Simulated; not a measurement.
# Photoemission of amorphous Si, part 2 of 6

How wide do site differences make the core lines of amorphous Si?

DFT, PBE, plane-wave PAW, scalar-relativistic; PAW set soft_1.

So far: Set-up; Relaxing the atoms.

### Step 3. Dynamics at 2800 K

A short run with the thermostat set to 2800 K, starting from rest and too brief to equilibrate, lets the random network rearrange; the cutoff and mesh are cut down, since only a plausible structure is wanted.

input.yaml

```yaml
crystal:
  lattice:
    - [9.030263927, 0.0, 0.0]
    - [0.0, 9.030263927, 0.0]
    - [0.0, 0.0, 9.030263927]
  atoms:
    - { symbol: Si, position: [0.1172484014, 0.3142146077, 0.8505751359] }
    - { symbol: Si, position: [0.5347213274, 0.0912650438, 0.4837387868] }
    - { symbol: Si, position: [0.4794557279, 0.3082437356, 0.6552260437] }
    - { symbol: Si, position: [0.1994867988, 0.3395498017, 0.5642589864] }
    - { symbol: Si, position: [0.4006957967, 0.6023109553, 0.8238916993] }
    - { symbol: Si, position: [0.7208770848, 0.2866713483, -0.1467714975] }
    - { symbol: Si, position: [0.9795272556, 0.3103665073, 0.3327963243] }
    - { symbol: Si, position: [0.9103695914, 0.6538304419, 0.3433485403] }
    - { symbol: Si, position: [0.880180522, -0.00570868, 0.7356292645] }
    - { symbol: Si, position: [0.9249374265, 0.2766080486, 0.6258763969] }
    - { symbol: Si, position: [0.2207781109, 0.6192807338, 0.6117431006] }
    - { symbol: Si, position: [0.6840656807, 0.8965939915, 0.5735733437] }
    - { symbol: Si, position: [0.9018600376, 0.887644489, 0.1780699973] }
    - { symbol: Si, position: [0.186733067, 0.6759700308, 0.3481180447] }
    - { symbol: Si, position: [0.3384176787, 0.5453832401, 0.1741339858] }
    - { symbol: Si, position: [0.6143644688, 0.8343137307, 0.2359743612] }
    - { symbol: Si, position: [0.5751189022, 0.664607458, 1.0232924157] }
    - { symbol: Si, position: [0.4257422511, 0.0184391218, 0.2400159046] }
    - { symbol: Si, position: [0.1833970252, 0.8987134346, 0.1962726211] }
    - { symbol: Si, position: [0.6929364224, 0.3202390185, 0.4902939168] }
    - { symbol: Si, position: [0.3897353575, 0.3296662511, 0.9164854181] }
    - { symbol: Si, position: [0.392368202, 0.3086050482, 0.3370685053] }
    - { symbol: Si, position: [0.8309988857, 0.5680079541, 0.6042473185] }
    - { symbol: Si, position: [0.9976831926, 0.7247917971, 0.7369663693] }
    - { symbol: Si, position: [0.1976072547, 0.7131462752, 0.9936359782] }
    - { symbol: Si, position: [0.7557963489, 0.4625560817, 0.2312571734] }
    - { symbol: Si, position: [0.800073424, 0.5304608258, 0.9429043568] }
    - { symbol: Si, position: [0.5188452788, 0.6194125832, 0.3610404075] }
    - { symbol: Si, position: [0.9294904126, 0.1570958394, -0.0345536803] }
    - { symbol: Si, position: [-0.0671196758, 0.9360769066, 0.4707799841] }
    - { symbol: Si, position: [0.572075381, 0.6522280352, 0.6217630622] }
    - { symbol: Si, position: [0.1819045842, 0.2588799922, 0.1560279442] }
    - { symbol: Si, position: [0.8084950294, 0.805536681, 0.9367369817] }
    - { symbol: Si, position: [0.051592703, 0.4975658255, 1.0447101129] }
    - { symbol: Si, position: [0.7994345091, 0.1292183053, 0.2414928653] }
    - { symbol: Si, position: [0.5696358917, 0.2562409258, 0.1294709825] }
kpoints:
  mp_grid: { grid: [1, 1, 1] }
scf:
  occupations: { method: fermi_dirac, width: 0.1 }
  n_extra_bands: 24
hamiltonian:
  xc: pbe
  pseudopotentials: { kind: paw, paw: { folder: soft_1 } }
output:
  forces: true
basis:
  ecutwfc: 320
md:
  timestep: 2.5
  n_steps: 495
  ensemble: nvt_langevin
  temperature: 2800
  seed: 1
```

The run is started by

```bash
dft run input.yaml --threads 8 --pin off --max-ram 23552MiB --backend cpu --events-out ev --progress --plain --runs-dir out
```

Numbers of over 12 decimals in the logs are rounded to 6 here.

Output:

```text
Warning: md: disabling space-group detection — thermal motion breaks the input geometry's symmetry, so no spatial operation reduces the k-mesh or symmetrises the density; time reversal is kept, so that k and −k are solved as one point where they differ and the mesh holds both, and exact exchange and, on two spinor components, a DFT+U term hold to it where the run has them: on two components no moment then forms, and  [...]
[...]
Crystal: 36 atoms, lattice volume = 736.379 Å³
Basis set: ecut = 320 eV, 9627 PW (Γ), exchange–correlation on 108×108×108 points (8 copies of the dense FFT grid, shifted against one another)
Bands: 96, of which v1, the nominal top of the filled ones, is band 72 counted from 1 (71 counted from 0)
Symmetry: 1 space group operations
k-points: 1
[...]
SCF iter   1: F=—  HF=-22884.749841 eV  |F-HF|=—  |Δ(HF+E_count)|=         —  Δρ=2.86e-2  dr2=8.05e0  ethr=3.10e-3  ⟨swp⟩=8.0  Hψ=552  notcnv=0
[...]
SCF iter  12: F=-22882.780693 eV  HF=-22882.780693 eV  |F-HF|=5.88e-9  |Δ(HF+E_count)|=   7.72e-8  Δρ=1.32e-6  dr2=2.23e-8  ethr=2.50e-11  ⟨swp⟩=3.0  Hψ=379  notcnv=0
SCF 1 converged in 12 iterations: F = -22882.780693 eV  dr2 = 2.23e-8
[...]
md step     0: t =     0.00 fs  T =     0.0 K  F+E_penalty+E_count = -22882.78069313 eV  E_kin = 0.000000 eV  (12 SCF iters)
[...]
SCF iter   8: F=-22882.781332 eV  HF=-22882.781332 eV  |F-HF|=4.54e-9  |Δ(HF+E_count)|=  3.89e-10  Δρ=4.26e-7  dr2=5.78e-9  ethr=2.50e-11  ⟨swp⟩=5.0  Hψ=294  notcnv=0
SCF 2 converged in 8 iterations: F = -22882.781332 eV  dr2 = 5.78e-9
md step     1: t =     2.50 fs  T =   134.7 K  F+E_penalty+E_count = -22882.78133188 eV  E_kin = 0.626773 eV  (8 SCF iters)
[...]
SCF iter   8: F=-22882.770196 eV  HF=-22882.770196 eV  |F-HF|=9.47e-9  |Δ(HF+E_count)|=   6.20e-9  Δρ=8.65e-7  dr2=1.59e-8  ethr=2.50e-11  ⟨swp⟩=5.0  Hψ=345  notcnv=0
SCF 3 converged in 8 iterations: F = -22882.770196 eV  dr2 = 1.59e-8
[...]
md step     2: t =     5.00 fs  T =   300.0 K  F+E_penalty+E_count = -22882.77019583 eV  E_kin = 1.396199 eV  (8 SCF iters)
[... from here on, the SCF cycles and remarks between the steps are left out ...]
md step     3: t =     7.50 fs  T =   388.6 K  F+E_penalty+E_count = -22882.73235852 eV  E_kin = 1.808242 eV  (8 SCF iters)
md step     4: t =    10.00 fs  T =   476.2 K  F+E_penalty+E_count = -22882.66558224 eV  E_kin = 2.216080 eV  (9 SCF iters)
md step     5: t =    12.50 fs  T =   718.3 K  F+E_penalty+E_count = -22882.55632155 eV  E_kin = 3.342506 eV  (8 SCF iters)
md step     6: t =    15.00 fs  T =   753.7 K  F+E_penalty+E_count = -22882.39121421 eV  E_kin = 3.507230 eV  (8 SCF iters)
md step     7: t =    17.50 fs  T =   794.8 K  F+E_penalty+E_count = -22882.17578641 eV  E_kin = 3.698655 eV  (8 SCF iters)
md step     8: t =    20.00 fs  T =   874.3 K  F+E_penalty+E_count = -22881.91568105 eV  E_kin = 4.068481 eV  (7 SCF iters)
md step     9: t =    22.50 fs  T =   888.7 K  F+E_penalty+E_count = -22881.60385425 eV  E_kin = 4.135254 eV  (8 SCF iters)
md step    10: t =    25.00 fs  T =   872.5 K  F+E_penalty+E_count = -22881.26653265 eV  E_kin = 4.059893 eV  (9 SCF iters)
md step    11: t =    27.50 fs  T =   856.4 K  F+E_penalty+E_count = -22880.93155207 eV  E_kin = 3.985018 eV  (7 SCF iters)
md step    12: t =    30.00 fs  T =   911.7 K  F+E_penalty+E_count = -22880.57056447 eV  E_kin = 4.242245 eV  (8 SCF iters)
md step    13: t =    32.50 fs  T =   880.6 K  F+E_penalty+E_count = -22880.21247086 eV  E_kin = 4.097824 eV  (8 SCF iters)
md step    14: t =    35.00 fs  T =   893.8 K  F+E_penalty+E_count = -22879.91442429 eV  E_kin = 4.159364 eV  (8 SCF iters)
md step    15: t =    37.50 fs  T =   982.0 K  F+E_penalty+E_count = -22879.67161330 eV  E_kin = 4.569465 eV  (7 SCF iters)
md step    16: t =    40.00 fs  T =  1021.0 K  F+E_penalty+E_count = -22879.50734023 eV  E_kin = 4.751268 eV  (7 SCF iters)
md step    17: t =    42.50 fs  T =  1216.4 K  F+E_penalty+E_count = -22879.46168806 eV  E_kin = 5.660567 eV  (8 SCF iters)
md step    18: t =    45.00 fs  T =  1262.8 K  F+E_penalty+E_count = -22879.47926246 eV  E_kin = 5.876383 eV  (7 SCF iters)
md step    19: t =    47.50 fs  T =  1389.3 K  F+E_penalty+E_count = -22879.52043780 eV  E_kin = 6.465035 eV  (7 SCF iters)
md step    20: t =    50.00 fs  T =  1317.3 K  F+E_penalty+E_count = -22879.54466324 eV  E_kin = 6.130022 eV  (9 SCF iters)
md step    21: t =    52.50 fs  T =  1348.7 K  F+E_penalty+E_count = -22879.54688040 eV  E_kin = 6.276141 eV  (7 SCF iters)
md step    22: t =    55.00 fs  T =  1413.4 K  F+E_penalty+E_count = -22879.52147071 eV  E_kin = 6.577290 eV  (7 SCF iters)
md step    23: t =    57.50 fs  T =  1251.0 K  F+E_penalty+E_count = -22879.43932933 eV  E_kin = 5.821493 eV  (7 SCF iters)
md step    24: t =    60.00 fs  T =  1379.0 K  F+E_penalty+E_count = -22879.32434496 eV  E_kin = 6.417078 eV  (8 SCF iters)
md step    25: t =    62.50 fs  T =  1580.9 K  F+E_penalty+E_count = -22879.19980237 eV  E_kin = 7.356544 eV  (8 SCF iters)
md step    26: t =    65.00 fs  T =  1743.5 K  F+E_penalty+E_count = -22879.07225729 eV  E_kin = 8.113151 eV  (8 SCF iters)
md step    27: t =    67.50 fs  T =  1663.7 K  F+E_penalty+E_count = -22878.88408997 eV  E_kin = 7.741709 eV  (8 SCF iters)
md step    28: t =    70.00 fs  T =  1737.2 K  F+E_penalty+E_count = -22878.61552158 eV  E_kin = 8.083715 eV  (8 SCF iters)
md step    29: t =    72.50 fs  T =  1777.8 K  F+E_penalty+E_count = -22878.29153477 eV  E_kin = 8.272809 eV  (8 SCF iters)
md step    30: t =    75.00 fs  T =  1772.3 K  F+E_penalty+E_count = -22877.96891796 eV  E_kin = 8.247015 eV  (9 SCF iters)
md step    31: t =    77.50 fs  T =  1731.2 K  F+E_penalty+E_count = -22877.67490480 eV  E_kin = 8.055739 eV  (8 SCF iters)
md step    32: t =    80.00 fs  T =  1646.3 K  F+E_penalty+E_count = -22877.40117947 eV  E_kin = 7.660700 eV  (8 SCF iters)
md step    33: t =    82.50 fs  T =  1792.3 K  F+E_penalty+E_count = -22877.16844653 eV  E_kin = 8.340360 eV  (8 SCF iters)
md step    34: t =    85.00 fs  T =  1776.0 K  F+E_penalty+E_count = -22876.93190816 eV  E_kin = 8.264265 eV  (8 SCF iters)
md step    35: t =    87.50 fs  T =  1708.4 K  F+E_penalty+E_count = -22876.66989536 eV  E_kin = 7.949839 eV  (8 SCF iters)
md step    36: t =    90.00 fs  T =  1610.5 K  F+E_penalty+E_count = -22876.36797764 eV  E_kin = 7.494047 eV  (8 SCF iters)
md step    37: t =    92.50 fs  T =  1590.4 K  F+E_penalty+E_count = -22876.04833300 eV  E_kin = 7.400721 eV  (8 SCF iters)
md step    38: t =    95.00 fs  T =  1712.1 K  F+E_penalty+E_count = -22875.72730318 eV  E_kin = 7.966797 eV  (8 SCF iters)
md step    39: t =    97.50 fs  T =  1700.6 K  F+E_penalty+E_count = -22875.39317276 eV  E_kin = 7.913351 eV  (8 SCF iters)
[...]
md step    59: t =   147.50 fs  T =  1762.7 K  F+E_penalty+E_count = -22872.72267385 eV  E_kin = 8.202306 eV  (7 SCF iters)
md step    60: t =   150.00 fs  T =  1823.4 K  F+E_penalty+E_count = -22872.40231345 eV  E_kin = 8.485037 eV  (9 SCF iters)
md step    61: t =   152.50 fs  T =  1607.2 K  F+E_penalty+E_count = -22872.15256630 eV  E_kin = 7.478663 eV  (7 SCF iters)
md step    62: t =   155.00 fs  T =  1630.5 K  F+E_penalty+E_count = -22871.98876385 eV  E_kin = 7.587243 eV  (7 SCF iters)
md step    63: t =   157.50 fs  T =  1689.6 K  F+E_penalty+E_count = -22871.88895659 eV  E_kin = 7.862288 eV  (7 SCF iters)
md step    64: t =   160.00 fs  T =  1881.2 K  F+E_penalty+E_count = -22871.86990943 eV  E_kin = 8.753693 eV  (7 SCF iters)
md step    65: t =   162.50 fs  T =  2008.1 K  F+E_penalty+E_count = -22871.90072687 eV  E_kin = 9.344245 eV  (7 SCF iters)
md step    66: t =   165.00 fs  T =  2123.7 K  F+E_penalty+E_count = -22871.97293006 eV  E_kin = 9.882566 eV  (7 SCF iters)
md step    67: t =   167.50 fs  T =  1980.2 K  F+E_penalty+E_count = -22872.00848080 eV  E_kin = 9.214743 eV  (7 SCF iters)
md step    68: t =   170.00 fs  T =  1860.8 K  F+E_penalty+E_count = -22872.01217174 eV  E_kin = 8.659095 eV  (7 SCF iters)
md step    69: t =   172.50 fs  T =  2015.0 K  F+E_penalty+E_count = -22872.05303670 eV  E_kin = 9.376737 eV  (7 SCF iters)
[...]
SCF iter   8: F=-22872.136427 eV  HF=-22872.136427 eV  |F-HF|=1.38e-8  |Δ(HF+E_count)|=   4.67e-8  Δρ=1.20e-6  dr2=2.75e-8  ethr=2.50e-11  ⟨swp⟩=5.0  Hψ=369  notcnv=0
SCF 71 converged in 8 iterations: F = -22872.136427 eV  dr2 = 2.75e-8
[...]
md step    70: t =   175.00 fs  T =  2298.0 K  F+E_penalty+E_count = -22872.13642679 eV  E_kin = 10.693232 eV  (8 SCF iters)
SCF iter   1: F=—  HF=-22872.180063 eV  |F-HF|=—  |Δ(HF+E_count)|=         —  Δρ=3.71e-4  dr2=1.69e-3  ethr=1.98e-5  ⟨swp⟩=6.0  Hψ=279  notcnv=0
[...]
SCF iter   4: F=—  HF=-22872.179708 eV  |F-HF|=—  |Δ(HF+E_count)|=   3.88e-5  Δρ
```

Elapsed: 6.1 min, on 8 threads of Arm Neoverse V1, shared host; peak memory 0.49 GiB; 40 min of CPU time.

The trajectory, sampled:

```tsv
time (fs)	T (K)	potential (meV/atom)
0.0	0	0.0
82.5	1792	155.9
165.0	2124	300.2
247.5	2196	312.3
330.0	2332	377.4
412.5	2889	385.0
495.0	2571	467.2
577.5	3179	415.7
660.0	2669	312.5
742.5	2663	325.3
825.0	2934	291.5
907.5	2831	279.7
990.0	2564	371.3
1072.5	2174	371.1
1155.0	3093	356.3
1237.5	2795	368.8
```

Mean square displacement at the end: Si 15 Å².

Positions (Å) and forces (eV/Å) at 1237.5 fs:

```xyz
36
Lattice="9.030 0.000 0.000 0.000 9.030 0.000 0.000 0.000 9.030" Properties=species:S:1:pos:R:3:forces:R:3 pbc="T T T"
Si    0.325    2.245    8.630   -0.742   -0.148    0.690
Si    1.931   -3.805    6.126   -0.435    0.119    0.663
Si   -0.595    5.655    7.015   -0.508    1.383   -3.300
Si    2.371    3.330    7.810   -0.437   -0.314   -1.372
Si    3.807    1.701    2.692    1.775   -0.371    0.726
Si    7.580    4.256   -3.950   -0.225   -0.226    0.221
Si   10.062    3.726    2.823   -0.308   -1.153   -0.900
Si    6.238    7.645   -0.162   -0.648   -2.428   -0.524
Si    3.833    1.079    7.591   -1.097    0.291   -1.294
Si    7.705    6.083    1.606    0.245   -0.311   -0.067
Si    2.478    8.616    9.418    0.114   -0.961   -1.245
Si    3.207    7.364    7.110   -0.842    0.554   -0.099
Si    8.762    8.291    2.551   -0.331    0.406    0.093
Si    0.051   10.160    5.285   -0.059   -1.099   -0.056
Si    2.787    9.353    5.069    0.226   -0.353    0.314
Si    7.422    7.768    5.226   -1.280   -0.378   -0.310
Si    5.981    7.483   11.428    0.130    1.982   -0.513
Si    1.721    1.068    2.122   -2.069    0.260    0.057
Si   -1.405   10.972    3.422   -0.265   -0.167   -0.120
Si   10.210    3.124    5.168    0.677    0.966    0.221
Si    5.428    2.884    6.765   -0.135    0.740   -0.186
Si    6.543    4.117    2.335   -0.101   -0.105    0.819
Si    9.768    7.588    5.432    1.081    0.223    0.214
Si    4.350    5.135    6.094    0.801   -0.175    0.249
Si    5.158    6.278   13.135    0.754   -1.030    1.283
Si    1.980    5.509    0.619    3.157    0.983    0.599
Si    7.303    1.468    6.687    0.128   -0.247    1.024
Si   -0.023    7.646    8.911    0.486    1.031   -0.467
Si    5.220    0.602    0.473   -1.535    0.060    1.587
Si   -3.648    9.325    4.061   -0.017    0.077   -0.324
Si    5.373    8.366    6.582    0.499    0.049   -0.393
Si    2.923    3.249    1.048   -0.956    0.609    0.587
Si    6.218    5.012    7.918   -0.423    0.122    0.568
Si   -0.010    5.064    8.985   -1.693   -3.227    1.393
Si    7.542    0.505    0.374    2.492    1.851    0.254
Si    5.154    2.973    0.705    1.542    0.986   -0.390
```

From the last frames. Pair distribution g(r), Si–Si against r; read off at these points:

```tsv
r (Å)	pair distribution g(r), Si–Si
0.04	0
0.19	0
0.34	0
0.49	0
0.71	0
0.86	0
1.01	0
1.16	0
1.31	0
1.46	0
1.61	0
1.76	0
1.99	0
2.14	0.297
2.29	1.50
2.36	1.97
2.44	1.78
2.51	2.03
2.59	1.26
2.74	1.57
2.81	1.85
2.89	1.34
3.11	0.965
3.26	1.15
3.41	0.802
3.56	1.19
3.71	0.995
3.86	0.929
4.01	0.974
4.24	0.999
4.39	0.869
4.54	0.849
4.69	0.864
4.84	0.927
4.99	1.05
5.06	1.24
5.14	0.994
5.29	0.798
5.51	0.962
5.66	1.08
5.74	1.25
5.81	1.15
5.96	1.02
```

Beyond half the shortest lattice vector, 4.5 Å, g(r) counts periodic images.

Numbers from this step:

```
free energy             : -22869.5037 eV
energy at zero smearing : -22869.2716 eV
smearing term TS        : 0.4643 eV
Fermi energy            : 6.086 eV
```

[end of part 2 of 6]

[Logs are printed without paths, hosts, clocks, repeated set-up lines and the standing remarks that a program may print on its own settings, such as how far it seeks lower states.]

[Hosts, paths, dates, database ids (printed as entryN), source tags and the programs' standing remarks are cut or masked in the printed files.]

[Maps of the electrostatic potential energy from the program leave out the sawtooth potential of an applied field or a dipole correction, so their vacuum need not be flat; work functions include it.]
